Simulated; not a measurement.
# Angle-resolved view of the (110) face of zinc-blende BN (14-atom slab), part 3 of 3

Wanted: the bands by layer, the work function or ionisation potential, and valence spectra of the (110) face of zinc-blende BN (14-atom slab).

DFT, PBEsol, plane-wave PAW, scalar-relativistic; PAW set soft_1.

So far, gap on the k-mesh (eV): step 2 (relaxation) 2.19.

### Step 3. Layer-resolved bands, DOS and potential (continued)

Shapes are the site's partial DOS without matrix elements, which overweights lines from ligand s bands. Emission peaks, by row, the first 40 of 46 rows:

```csv
line,energy (eV),height (%)
N K,-8.151,54.86
N K,-5.601,68
N K,-3.701,85.68
N K,-0.3005,100
"N K, E along x",-8.401,63.55
"N K, E along x",-5.651,77.93
"N K, E along x",-4.651,93.8
"N K, E along x",-3.251,87.2
"N K, E along x",-0.3505,19.33
"N K, E along y",-8.501,55.54
"N K, E along y",-5.601,61.68
"N K, E along y",-4.751,74.11
"N K, E along y",-3.751,92.92
"N K, E along y",-2.351,73.37
"N K, E along y",-0.3005,124.6
"N K, E along z",-8.001,52.46
"N K, E along z",-5.601,64.49
"N K, E along z",-4.351,81.79
"N K, E along z",-3.501,89.32
"N K, E along z",-2.301,82.27
"N K, E along z",-0.3005,156.5
B K,-15.2,67.55
B K,-8.001,49.76
B K,-5.601,82.29
B K,-4.551,100
B K,-3.751,98.5
B K,-0.4005,23.47
"B K, E along x",-14.85,79.26
"B K, E along x",-8.651,48.18
"B K, E along x",-5.601,85.12
"B K, E along x",-4.701,108.3
"B K, E along x",-3.751,94.11
"B K, E along x",-0.3505,19.07
"B K, E along y",-15.15,70.06
"B K, E along y",-7.951,50.93
"B K, E along y",-5.501,86.24
"B K, E along y",-4.451,101.4
"B K, E along y",-3.751,90.12
"B K, E along y",-3.351,89.15
"B K, E along y",-0.4005,22.65
```

Table of broadened DOS, unweighted empty DOS by E, zero at the valence-band maximum; read off at these points:

```csv
E (eV),"broadened DOS, unweighted empty DOS (states/eV/cell)"
1.250,1.3e-5
1.500,5.9e-4
1.750,0.00798
2.000,0.0421
2.250,0.116
2.500,0.237
2.750,0.406
3.000,0.589
3.250,0.689
3.500,0.721
3.750,1.01
4.000,1.57
4.250,2.00
4.500,2.55
4.674,2.86
4.750,2.81
5.000,2.08
5.250,1.28
5.500,0.966
5.750,1.04
6.000,1.05
6.250,1.18
6.500,1.68
6.750,1.97
7.000,2.18
7.250,2.47
7.500,2.94
7.750,3.87
8.000,4.61
```

The spectra weight each projected shell by its atomic cross section (Dirac–Hartree–Slater) and angular factor, for unpolarised light with the analyser at 90° from the beam. Broadening, on top of any smearing of the DOS itself: a Gaussian of 0.35 eV and a Lorentzian of 0.1 eV plus 0.05 times the binding energy (full widths), Fermi edge at 77 K. Each atom is damped by exp[−depth/(λ cos θ)], θ = 0° from the normal, λ from the universal curve. Curves are cut 10 eV under the photon energy, above any shell that the free atom's threshold puts out of reach, or at the lower edge of the window: 11.2 eV at 21.2 eV, 22.1 eV at 40.8 eV, 22.1 eV at 250 eV, 22.1 eV at 1486.7 eV and 22.1 eV at 8047.8 eV. Dipole terms alone, which is rough above 3 keV; no background, satellites or final-state effects.

How the area divides among the shells (%):

```csv
shell,21.2 eV,40.8 eV,250 eV,1486.7 eV,8047.8 eV
N 2s,0.0,9.4,49.2,79.1,88.5
N 2p,82.1,75.9,38.9,9.8,1.9
B 2s,2.4,4.8,9.5,10.7,9.5
B 2p,15.4,10.0,2.3,0.4,0.1
```

Regions along c: top from 12.9 to 18.8 Å, middle from 9.1 to 12.9 Å.

States with weight above 0.08 nearest the zero at X of the zone, within the window kept, -6.9 to 4.0 eV (levels that the program groups as degenerate share a row):

```csv
E (eV),"weight, total","weight, top","weight, middle"
-5.13,1.00,0.12,0.76
-4.62,1.00,0.33,0.33
-4.44,1.00,0.35,0.28
-3.81,1.00,0.44,0.12
-3.27,1.00,0.28,0.43
-3.23,1.00,0.33,0.33
-0.71,1.00,0.47,0.06
-0.41,1.00,0.44,0.12
2.19,1.00,0.44,0.11
2.60,1.00,0.46,0.08
```

States with weight above 0.08 nearest the zero at Γ of the zone, within the window kept, -6.9 to 4.0 eV (levels that the program groups as degenerate share a row):

```csv
E (eV),"weight, total","weight, top","weight, middle"
-4.05,1.00,0.33,0.34
-3.96,1.00,0.26,0.48
-2.70,1.00,0.24,0.52
-2.24,1.00,0.21,0.56
-1.86,1.00,0.23,0.52
-1.73,1.00,0.37,0.25
-1.03,1.00,0.34,0.32
-0.52,1.00,0.11,0.77
-0.24,1.00,0.41,0.18
0.00,1.00,0.35,0.30
```

States with weight above 0.08 nearest the zero at Y of the zone, within the window kept, -6.9 to 4.0 eV (levels that the program groups as degenerate share a row):

```csv
E (eV),"weight, total","weight, top","weight, middle"
-3.01,1.00,0.47,0.05
-2.88,1.00,0.12,0.76
-2.75,1.00,0.37,0.26
-2.57,1.00,0.20,0.59
-2.53,1.00,0.33,0.34
-2.47,1.00,0.10,0.80
-2.39,1.00,0.07,0.86
-2.27,1.00,0.14,0.71
-0.48,1.00,0.46,0.09
-0.37,1.00,0.46,0.07
```

States with weight above 0.08 nearest the zero at S of the zone, within the window kept, -6.9 to 4.0 eV (levels that the program groups as degenerate share a row):

```csv
E (eV),"weight, total","weight, top","weight, middle"
-4.34,1.00,0.37,0.26
-4.30,1.00,0.26,0.47
-4.16,1.00,0.31,0.38
-3.32,1.00,0.24,0.50
-2.96,1.00,0.15,0.69
-2.85,1.00,0.35,0.29
-2.56,1.00,0.24,0.52
-0.28,1.00,0.45,0.10
-0.02,1.00,0.43,0.14
3.93,1.00,0.46,0.07
```

The largest force component on a free atom is 0.015 eV/Å, so the atoms are at rest for these settings too.

### Step 4. Outcome

| Item | Value |
| --- | --- |
| ionisation potential | 6.67 eV |
| electron affinity (Kohn–Sham) | 4.48 eV |
| states held at the top | -0.71 eV at X (47 % on each face) |

What this shows: The valence top of the (110) face of zinc-blende BN (14-atom slab) lies 6.67 eV below the vacuum and the lowest empty level 4.48 eV. The gap on the path is indirect, from Γ to X. 1 level of weight over 0.3 between −3.0 and 3.0 eV at the labelled points keeps to the outer layers (over 36 % in the top region, under 6 % in the middle), as surface states do (in so thin a slab a quantum-well level with a node in the middle can look the same); it lies at -0.71 eV (X). At 21.2 eV the valence spectrum has its highest listed peaks within 10.8 eV at 0.3 eV (N 2p), 3.7 eV (N 2p), 4.5 eV (N 2p), 5.6 eV (N 2p) and 8.2 eV (N 2p). At 1486.7 eV the valence spectrum has its highest listed peaks within 13 eV at 0.4 eV (N 2s), 4.1 eV (mixed, N 2p leading), 4.8 eV (mixed, N 2s leading), 5.8 eV (mixed, N 2s leading) and 8.1 eV (N 2s), and the deeper N 2s line at 15.4 eV is higher still. The shell named is the one with most of the intensity, cross sections included, not always the one with most states there. In the main run, from 1486.7 eV towards hard X-rays the N 2s share grows by 9 points, as its cross section falls more slowly with photon energy than those of the shells it gains on. The slab's own atoms span 7.6 Å, so bulk bands appear as a few quantum-well levels, and states of the two faces can mix. The affinity uses the Kohn–Sham gap, which is too small, so the true affinity is lower and the true ionisation potential usually higher.

What the underlying runs cost (PBEsol, BN, 14 atoms, cutoff 420 eV), all on 4 threads of Intel Xeon at 2.50GHz (Skylake/Cascade Lake), shared host:

| run | k-mesh | wall time |
| --- | --- | --- |
| relaxation of atoms | 8×6×1 | 64 s |
| SCF, states at listed k-points and DOS | 10×8×1 | 42 s |

[Logs are printed without paths, hosts, clocks, repeated set-up lines and the standing remarks that a program may print on its own settings, such as how far it seeks lower states.]

[Hosts, paths, dates, database ids (printed as entryN), source tags and the programs' standing remarks are cut or masked in the printed files.]

[Maps of the electrostatic potential energy from the program leave out the sawtooth potential of an applied field or a dipole correction, so their vacuum need not be flat; work functions include it.]
